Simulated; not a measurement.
# Nb(100) / 5 layers CaO / Nb(100) under bias, part 2 of 2

How much leaks through the barrier in Nb(100) / 5 layers CaO / Nb(100)?

unnamed code; plane-wave DFT, PBE+D3(BJ), PAW files; relaxation of a short slab with its lowest layers held; PAW set soft_1 (the session's first sound run).

So far. Step 2 (Relaxation of a short slab): The largest force component on a free atom ends at 0.0046 eV/Å, under the tolerance of 0.03, after 8 steps.

## 3. Under bias

Bulk layers are now laid under and over the relaxed middle, so that the leads repeat exactly. The density is solved on a 6×6 mesh with one point along the slab's normal, since vacuum closes the cell; the transmission takes a finer 16×16 mesh, because tunnelling weighs small parts of the zone. The current is taken at 300 K, and the energy step of 0.036 eV resolves that Fermi function; the density is filled with the wider smearing of 0.1 eV, which the coarser mesh needs. The outer part of each lead acts as a reservoir.

This step: plane-wave DFT, PBE, PAW files; density and current solved under bias between two reservoirs (Landauer), middle relaxed in a short slab, bulk layers laid on; PAW set soft_1.

System of this step: Nb(100) / 5 layers CaO / Nb(100). The cell holds 39 atoms: 29 Nb, 5 O and 5 Ca. Its edges and angles: a = 3.306 Å, b = 3.306 Å, c = 72.413 Å, α = 90.0°, β = 90.0°, γ = 90.0°. It derives from CaO and Nb. Regions: left lead, 15 atoms (15 Nb); barrier, 10 atoms (5 O and 5 Ca); right lead, 14 atoms (14 Nb). Vacuum lies along c.

The input, input.yaml:

```yaml
crystal:
  lattice:
    - [3.3063, 0.0, 0.0]
    - [0.0, 3.3063, 0.0]
    - [0.0, 0.0, 72.4128142237]
  atoms:
    - { symbol: Nb, position: [0.0, 0.0, 0.0966679734] }
    - { symbol: Nb, position: [0.5, 0.5, 0.1194974963] }
    - { symbol: Nb, position: [0.0, 0.0, 0.1423270192] }
    - { symbol: Nb, position: [0.5, 0.5, 0.1651565421] }
    - { symbol: Nb, position: [0.0, 0.0, 0.187986065] }
    - { symbol: Nb, position: [0.5, 0.5, 0.2108155879] }
    - { symbol: Nb, position: [0.0, 0.0, 0.2336451108] }
    - { symbol: Nb, position: [0.5, 0.5, 0.2564746337] }
    - { symbol: Nb, position: [0.0, 0.0, 0.2793041565] }
    - { symbol: Nb, position: [0.5, 0.5, 0.3021336794] }
    - { symbol: Nb, position: [0.0, 0.0, 0.3249632023] }
    - { symbol: Nb, position: [0.5, 0.5, 0.3477927252] }
    - { symbol: Nb, position: [0.0, 0.0, 0.3706222481] }
    - { symbol: Nb, position: [0.5, 0.5, 0.3929797973] }
    - { symbol: Nb, position: [0.0, 0.0, 0.4138934285] }
    - { symbol: O, position: [0.0, 0.0, 0.4445265888] }
    - { symbol: Ca, position: [0.5, 0.5, 0.4445717741] }
    - { symbol: O, position: [0.5, 0.5, 0.4780263178] }
    - { symbol: Ca, position: [0.0, 0.0, 0.4780038294] }
    - { symbol: O, position: [0.0, 0.0, 0.5113779478] }
    - { symbol: Ca, position: [0.5, 0.5, 0.5113504292] }
    - { symbol: O, position: [0.5, 0.5, 0.5447230014] }
    - { symbol: Ca, position: [0.0, 0.0, 0.5446945633] }
    - { symbol: O, position: [0.0, 0.0, 0.5782301605] }
    - { symbol: Ca, position: [0.5, 0.5, 0.5781306321] }
    - { symbol: Nb, position: [0.0, 0.0, 0.608753897] }
    - { symbol: Nb, position: [0.5, 0.5, 0.6293777519] }
    - { symbol: Nb, position: [0.0, 0.0, 0.6522072748] }
    - { symbol: Nb, position: [0.5, 0.5, 0.6750367977] }
    - { symbol: Nb, position: [0.0, 0.0, 0.6978663206] }
    - { symbol: Nb, position: [0.5, 0.5, 0.7206958435] }
    - { symbol: Nb, position: [0.0, 0.0, 0.7435253663] }
    - { symbol: Nb, position: [0.5, 0.5, 0.7663548892] }
    - { symbol: Nb, position: [0.0, 0.0, 0.7891844121] }
    - { symbol: Nb, position: [0.5, 0.5, 0.812013935] }
    - { symbol: Nb, position: [0.0, 0.0, 0.8348434579] }
    - { symbol: Nb, position: [0.5, 0.5, 0.8576729808] }
    - { symbol: Nb, position: [0.0, 0.0, 0.8805025037] }
    - { symbol: Nb, position: [0.5, 0.5, 0.9033320266] }
kpoints:
  mp_grid: { grid: [6, 6, 1] }
hamiltonian:
  xc: pbe
  pseudopotentials: { kind: paw, paw: { folder: soft_1 } }
scf:
  occupations: { method: fermi_dirac, width: 0.1 }
  max_iter: 80
output:
  current_voltage:
    leads: [[5, 7], [32, 34]]
    bias: [0.25, 0.5, 1.0]
    kmesh: [16, 16]
    de: 0.036
    electrode_ends: [14, 25]
  write_potential: true
  write_density: true
  volumetric_format: npy
  elf: true
```

Launch:

```sh
dft run input.yaml --threads 4 --pin off --max-ram 15360MiB --backend cpu --events-out ev --progress --plain --runs-dir out
```

Numbers of over 12 decimals in the logs are rounded to 6 here.

Output:

```text
[...]
Crystal: 39 atoms, lattice volume = 791.589 Å³
Basis set: ecut = 420 eV, 15635 PW (Γ)
Bands: 275, of which v1, the nominal top of the filled ones, is band 229 counted from 1 (228 counted from 0)
Symmetry: 8 space group operations
[...]
k-points: 10 of 36
[...]
SCF iter   1: F=—  HF=-143979.559844 eV  |F-HF|=—  |Δ(HF+E_count)|=         —  Δρ=9.30e-2  dr2=1.04e3  ethr=3.10e-3  ⟨swp⟩=15.1  Hψ=16534  notcnv=0
[...]
SCF iter  15: F=-143950.715107 eV  HF=-143950.715107 eV  |F-HF|=4.77e-9  |Δ(HF+E_count)|=   1.89e-8  Δρ=1.78e-6  dr2=4.37e-8  ethr=2.19e-11  ⟨swp⟩=20.9  Hψ=10559  notcnv=0
SCF 1 converged in 15 iterations: F = -143950.715107 eV  dr2 = 4.37e-8
[...]
bias +0 V, iteration  1: dr2 2.71e-1 eV, mean Fermi level 13.1454 eV
bias +0 V, iteration  2: dr2 3.34e-3 eV, mean Fermi level 13.1441 eV
bias +0 V, iteration  3: dr2 3.73e-4 eV, mean Fermi level 13.1449 eV
bias +0 V, iteration  4: dr2 2.85e-5 eV, mean Fermi level 13.1449 eV
bias +0 V, iteration  5: dr2 1.04e-5 eV, mean Fermi level 13.1449 eV
bias +0 V, iteration  6: dr2 1.12e-6 eV, mean Fermi level 13.1449 eV
bias +0 V, iteration  7: dr2 1.68e-7 eV, mean Fermi level 13.1450 eV
bias +0 V, iteration  8: dr2 1.75e-8 eV, mean Fermi level 13.1450 eV
bias +0.25 V, iteration  1: dr2 4.72e2 eV, mean Fermi level 13.1424 eV
bias +0.25 V, iteration  2: dr2 8.02e1 eV, mean Fermi level 13.1389 eV
bias +0.25 V, iteration  3: dr2 1.40e0 eV, mean Fermi level 13.1432 eV
bias +0.25 V, iteration  4: dr2 6.21e-3 eV, mean Fermi level 13.1427 eV
bias +0.25 V, iteration  5: dr2 1.70e-4 eV, mean Fermi level 13.1426 eV
bias +0.25 V, iteration  6: dr2 3.99e-5 eV, mean Fermi level 13.1426 eV
bias +0.25 V, iteration  7: dr2 1.09e-5 eV, mean Fermi level 13.1425 eV
bias +0.25 V, iteration  8: dr2 2.26e-6 eV, mean Fermi level 13.1425 eV
bias +0.25 V, iteration  9: dr2 3.51e-7 eV, mean Fermi level 13.1425 eV
bias +0.25 V, iteration 10: dr2 7.55e-8 eV, mean Fermi level 13.1425 eV
bias +0.5 V, iteration  1: dr2 7.35e-4 eV, mean Fermi level 13.1400 eV
bias +0.5 V, iteration  2: dr2 6.14e-5 eV, mean Fermi level 13.1393 eV
bias +0.5 V, iteration  3: dr2 1.90e-5 eV, mean Fermi level 13.1391 eV
bias +0.5 V, iteration  4: dr2 3.61e-6 eV, mean Fermi level 13.1389 eV
bias +0.5 V, iteration  5: dr2 8.56e-7 eV, mean Fermi level 13.1389 eV
bias +0.5 V, iteration  6: dr2 1.79e-7 eV, mean Fermi level 13.1389 eV
bias +0.5 V, iteration  7: dr2 1.64e-8 eV, mean Fermi level 13.1389 eV
bias +1 V, iteration  1: dr2 2.20e-3 eV, mean Fermi level 13.1326 eV
bias +1 V, iteration  2: dr2 1.85e-4 eV, mean Fermi level 13.1306 eV
bias +1 V, iteration  3: dr2 1.47e-5 eV, mean Fermi level 13.1302 eV
bias +1 V, iteration  4: dr2 9.56e-6 eV, mean Fermi level 13.1299 eV
bias +1 V, iteration  5: dr2 5.02e-6 eV, mean Fermi level 13.1298 eV
bias +1 V, iteration  6: dr2 1.76e-6 eV, mean Fermi level 13.1298 eV
bias +1 V, iteration  7: dr2 1.42e-7 eV, mean Fermi level 13.1297 eV
bias +1 V, iteration  8: dr2 1.79e-8 eV, mean Fermi level 13.1297 eV
transmission: 262 of 2565 steps passed
transmission: 513 of 2565 steps passed
[...]
transmission: 2565 of 2565 steps passed
[...]
SCF converged after 15 iterations
Free energy (F): -143950.715107 eV
[...]
Internal energy: -143949.406098 eV  (E = F + TS)
E sigma→0 (E₀):  -143950.060603 eV
Entropy (-TS):   -1.309009 eV (-33.564 meV/atom)
Fermi energy:    13.140093 eV
[...]
--- Band table (eV; the first three rows and the last of 10) ---
  k-point 0: bands = [... 225 lower, 13.4862, 13.5167, 13.5167, 13.5266, 13.5352, 13.5780, 13.5780, 13.6488, ... 42 higher]
  k-point 1: bands = [... 225 lower, 13.2419, 13.2601, 13.2680, 13.3706, 13.3774, 13.4442, 13.5785, 13.5909, ... 42 higher]
  k-point 2: bands = [... 225 lower, 13.3140, 13.3217, 13.3661, 13.3729, 13.3964, 13.4647, 13.4743, 13.4886, ... 42 higher]
  k-point 9: bands = [... 225 lower, 13.2220, 13.2220, 13.5608, 13.5608, 13.7029, 13.7029, 13.9781, 13.9781, ... 42 higher]
--- Current–voltage curve ---
  leads      : [5, 7] from 7.00 to 26.84 and [32, 34] from 45.58 to 65.41 Å, reservoirs outside 19.62 and 52.79
  electrodes : end at 29.97 and 44.08 Å
  density    : 437 bands, filled at a thermal energy of 1.000e-1 eV; current at 300 K
  bias (V)   current (A)   every other point   every other energy   edges, levels   drop (V)   electrons moved   misfit (meV)   iterations
        +0      0.0000e0            0.0000e0             0.0000e0        0.0000e0     +0.000            0.00e0           33.8   8
     +0.25     7.8564e-8           6.2721e-8            7.8715e-8       3.2058e-9     +0.249           2.19e-3           33.7   10
      +0.5     1.3983e-7           1.2026e-7            1.3996e-7      3.5214e-10     +0.499           4.41e-3           34.1   7
        +1     3.7251e-7           3.1601e-7            3.7268e-7       1.0939e-9     +0.998           8.84e-3           34.9   8
  At 0 V the conductance is 1.3659e-6 S, 1.2495e13 S/m².
```

The job ended after 51 min (4 threads of Arm Neoverse V1, shared host; peak memory 8 GiB; 3.1 h of CPU time).

This run has no spin polarisation although its electron count is odd.

This step gave:

```yaml
free_energy: -143950.7151 eV
energy_at_zero_smearing: -143950.0606 eV
fermi_energy: 13.14 eV
conductance_at_0_v: 1.25e13 S/m²
conductance_at_0_v_per_cell: 0.01763 G₀
current_at_0p25_v: 7.86e-8 A
voltage_drop_at_0p25_v: 0.2494 V
current_at_0p5_v: 1.40e-7 A
voltage_drop_at_0p5_v: 0.4990 V
current_at_1_v: 3.73e-7 A
voltage_drop_at_1_v: 0.9978 V
cell_area: 10.93 Å²
i_v_at_the_lowest_positive_bias_per_cell: 0.004056 G₀
```

Cell area 10.932 Å². The current through one cell, I by bias:

```
bias (V)  current through one cell, I (nA)
   0.000                                 0
   0.250                              78.6
   0.500                               140
   1.000                               373
```

Curves for up to five of the biases; the window between the two Fermi levels is ±V/2. Transmission per spin, zone mean against energy, zero at the mean Fermi level; read off at these points:

```
energy (eV)      0 V   0.25 V    0.5 V      1 V
     -0.792        -        -        -   2.4e-4
     -0.720        -        -        -   3.3e-4
     -0.648        -        -        -   2.5e-4
     -0.540        -        -   3.3e-4   3.5e-4
     -0.468        -        -   6.3e-4   3.8e-4
     -0.396        -   6.7e-4   7.5e-4   8.6e-4
     -0.324        -   8.7e-4   7.9e-4   5.6e-4
     -0.252  0.00111  0.00111  0.00120  0.00131
     -0.144  0.00163  0.00188  0.00263  0.00143
     -0.072  0.00227  0.00258  0.00271  0.00164
      0.000   0.0339  0.00441  0.00294  0.00260
      0.072   0.0469  0.00480  0.00353  0.00374
      0.144   0.0285  0.00592  0.00479  0.00514
      0.252   0.0143  0.00936  0.00814  0.00776
      0.324        -   0.0122   0.0117  0.00998
      0.396        -   0.0179   0.0167   0.0115
      0.468        -        -   0.0230   0.0149
      0.540        -        -   0.0311   0.0196
      0.648        -        -        -   0.0268
      0.720        -        -        -   0.0240
      0.792        -        -        -   0.0255
```

Open channels of the leads at 0 V, zone mean against energy, zero at the Fermi level:

```
energy (eV)  channels left  channels right
     -0.288           3.29            3.29
     -0.252           3.21            3.21
     -0.216           3.28            3.31
     -0.180           3.00            3.00
     -0.144           3.06            3.06
     -0.108           3.01            2.98
     -0.072           2.82            2.82
     -0.036           2.65            2.65
      0.000           2.57            2.57
      0.036           2.51            2.51
      0.072           2.48            2.48
      0.108           2.36            2.36
      0.144           2.23            2.23
      0.180           2.18            2.18
      0.216           2.09            2.09
      0.252           2.01            2.01
      0.288           1.87            1.87
```

Table of Hartree potential energy less that at 0 V, planar mean by z:

```
z (Å)  0.25 V (eV)  0.5 V (eV)  1 V (eV)
  0.0     -0.00295     -0.0057   -0.0119
  2.5       0.0643       0.128     0.255
  5.0        0.121       0.242     0.480
  7.5        0.122       0.244     0.484
 10.0        0.123       0.244     0.485
 12.5        0.122       0.244     0.485
 15.0        0.122       0.244     0.484
 17.5        0.122       0.243     0.482
 20.0        0.122       0.243     0.484
 22.5        0.122       0.243     0.484
 25.0        0.122       0.244     0.484
 27.5        0.122       0.243     0.484
 30.0        0.124       0.248     0.494
 32.5        0.109       0.220     0.444
 35.0       0.0533       0.114     0.247
 37.5      -0.0121     -0.0156  -0.00690
 40.0      -0.0755      -0.146    -0.275
 42.5       -0.123      -0.247    -0.493
 45.0       -0.127      -0.256    -0.515
 47.5       -0.127      -0.255    -0.514
 50.0       -0.127      -0.256    -0.515
 52.5       -0.127      -0.256    -0.514
 55.0       -0.127      -0.256    -0.514
 57.5       -0.127      -0.256    -0.515
 60.0       -0.128      -0.257    -0.517
 62.5       -0.127      -0.256    -0.515
 65.0       -0.127      -0.256    -0.515
 67.5       -0.126      -0.252    -0.505
 70.0      -0.0680      -0.135    -0.270
```

ELF in the ca plane at fractional y = 0.000, with atoms of Nb and O and Ca within 0.2 Å of it. It is the smooth field of the valence electrons, not physical close to the nuclei.

Values, 5 rows by 16 columns, each cell a mean:
```
0.61 0.42 0.32 0.54 0.54 0.32 0.48 0.59 0.45 0.74 0.35 0.78 0.53 0.60 0.74 0.34
0.26 0.32 0.44 0.28 0.27 0.45 0.34 0.27 0.22 0.44 0.13 0.20 0.11 0.29 0.44 0.09
0.32 0.43 0.42 0.39 0.36 0.41 0.47 0.32 0.15 0.08 0.04 0.04 0.03 0.07 0.09 0.04
0.38 0.32 0.43 0.33 0.33 0.44 0.34 0.37 0.29 0.63 0.19 0.40 0.22 0.43 0.62 0.15
0.54 0.45 0.28 0.54 0.53 0.28 0.50 0.55 0.48 0.66 0.39 0.81 0.59 0.61 0.67 0.39
```
Columns run along c (16.0 Å, from fractional 0.32 to 0.54 of the cell), rows up along a (3.3 Å). Atoms in or near the plane, at fractional coordinates: Nb at (0.32, 0.00), Nb at (0.37, 0.00), Nb at (0.41, 0.00), O at (0.44, 0.00), Ca at (0.48, 0.00), O at (0.51, 0.00).

Valence density in the ca plane at fractional y = 0.000, with atoms of Nb and O and Ca within 0.2 Å of it. It is the smooth field of the valence electrons, not physical close to the nuclei.

Values in e/Å³, 5 rows by 16 columns, each cell a mean:
```
1.5 1.1 2.7 0.4 3.5 0.9 1.6 2.3 1.5 3.5 0.4 0.9 3.8 0.7 0.3 3.4
0.2 0.2 0.3 0.1 0.3 0.1 0.2 0.2 0.2 0.6 0.3 0.3 0.5 0.3 0.2 0.5
0.1 0.1 0.1 0.0 0.1 0.1 0.1 0.1 0.1 0.2 0.2 0.2 0.2 0.2 0.2 0.2
0.3 0.3 0.6 0.1 0.8 0.2 0.4 0.5 0.4 1.1 0.3 0.4 1.2 0.3 0.2 1.0
2.0 1.5 4.0 0.5 4.6 1.3 2.3 3.3 1.9 4.2 0.5 1.2 4.5 0.8 0.4 4.0
```
Columns run along c (16.0 Å, from fractional 0.48 to 0.70 of the cell), rows up along a (3.3 Å). Atoms in or near the plane, at fractional coordinates: O at (0.51, 0.00), Ca at (0.54, 0.00), O at (0.58, 0.00), Nb at (0.61, 0.00), Nb at (0.65, 0.00), Nb at (0.70, 0.00).

Electrostatic potential energy in the ca plane at fractional y = 0.000, with atoms of Nb and O and Ca within 0.2 Å of it. With pseudopotentials it is smooth inside the atoms' cores, unlike the true potential.

Ten even steps from '0' (-55 eV) to '9' (15 eV), each cell a mean:
```
48999510037998400158843589840037996347986101
79999743469999643479987899875468999789997545
99999987899999987899999999988889999999999888
99999999999999999999999999999999999999999999
99999999999999999999999999999999999999999999
99999998999999998999999999999999999999999999
89999865679999865689999999987678999999998767
58999621158998510268965699862247997558996313
38998500037997300048742489830027995236985000
```
Columns run along c (16.0 Å, from fractional 0.33 to 0.56 of the cell; values clipped at the 3rd and 97th percentile), rows up along a (3.3 Å). Atoms in or near the plane, at fractional coordinates: Nb at (0.37, 0.00), Nb at (0.41, 0.00), O at (0.44, 0.00), Ca at (0.48, 0.00), O at (0.51, 0.00), Ca at (0.54, 0.00).

The biased cycles converged, and the potential of a lead differs from one period to the next by at most 35 meV, within some hundredths of an eV as wanted.

By hand: at 1 V the transmission averages 0.00458 per spin between −V/2 and V/2, so I ≈ G0 T V = 7.748×10⁻⁵ S × 0.00458 × 1 V = 3.5e-7 A, against 3.7e-7 A from the program's sum.

## 4. Differences of the sweep

This step: plane-wave DFT, PBE, PAW files; density and current solved under bias between two reservoirs (Landauer), differences of the sweep; PAW set soft_1.

dI/dV by differences against bias:

```
bias (V)  dI/dV by differences (G0 a cell)
   0.125                           0.00406
   0.375                           0.00316
   0.750                           0.00601
```

## 5. Outcome

```json
{
  "conductance at 0 V": "1.2e13 S/m²",
  "current density at 0.25 V": "7.19e11 A/m²",
  "current density at 0.5 V": "1.28e12 A/m²",
  "current density at 1 V": "3.41e12 A/m²",
  "voltage drop at 1 V": "0.998 V"
}
```

The junction passes 3.4e12 A/m² at 1 V and has a conductance of 1.2e13 S/m² at 0 V. With 0.018 G0 per surface cell the junction is in the tunnelling regime. 99.8 % of the bias falls between the cuts in the two leads at 1 V, the rest at the reservoirs. I/V changes by a factor of 1.2 from 0.25 to 1 V: the curve is uneven. The conductance at 0 V is 4.3 times I/V at 0.25 V: the 0 V transmission averaged over ±0.125 eV is 0.018; the step from there to 0.0041 is the change of the transmission under bias. Inside the window of the last bias the transmission varies by a factor of 42, so the current hangs on where the levels lie against the Fermi energies. On every other k-point the current differs by up to 20 % (at 0.25 V), so the mesh isn't converged. A semilocal functional makes the barrier's gap too small, which is expected to leave the current too high. The CaO is strained by -2.8 % in plane.

[Logs are printed without paths, hosts, clocks, repeated set-up lines and the standing remarks that a program may print on its own settings, such as how far it seeks lower states.]

[Hosts, paths, dates, database ids (printed as entryN), source tags and the programs' standing remarks are cut or masked in the printed files.]
